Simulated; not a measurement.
# Calculated records

## Ga2O2 monolayer in a perpendicular field

The cell holds 4 atoms: 2 O and 2 Ga. Its edges and angles: a = 3.083 Å, b = 3.083 Å, c = 21.970 Å, α = 90.0°, β = 90.0°, γ = 120.0°. Vacuum lies along c.

| Item | Value |
| --- | --- |
| method | plane-wave DFT, PBE-D3(BJ), built-in PAW (and 1 further level or step) |
| program | unnamed code |
| settings of one run | cutoff 420 eV, 18×18×1 k-mesh, smearing width 0.02585 eV, 1 layers, stack Ga2O2 monolayer |
| cost | 4 runs, 2 min in all on 2 threads of Arm Neoverse V1, shared host (the runs of this entry) |
| notes | The program’s warnings: xc potential rough in thin density. Semilocal functionals give gaps that are too small, and excitons are not included. Spin-orbit coupling is left out. |
| gap without field | 1.70 eV |
| ionisation energy, upper face | 7.00 eV |
| electron affinity, upper face | 5.29 eV |
| equivalent conductor thickness, atoms held | 4.91 Å |

The induced dipole equals that of a perfect conductor 4.91 Å thick, while the outer atoms lie 3.97 Å apart; an out-of-plane ε follows only once a thickness t is chosen, by 1 − 1/ε = 4.91 Å / t. The gap stays within 0.01 eV of 1.70 eV over the fields run, up to 0.1 V/Å in size.

[Hosts, paths, dates, database ids (printed as entryN), source tags and the programs' standing remarks are cut or masked in the printed files.]

[Maps of the electrostatic potential energy from the program leave out the sawtooth potential of an applied field or a dipole correction, so their vacuum need not be flat; planar profiles and work functions include it.]
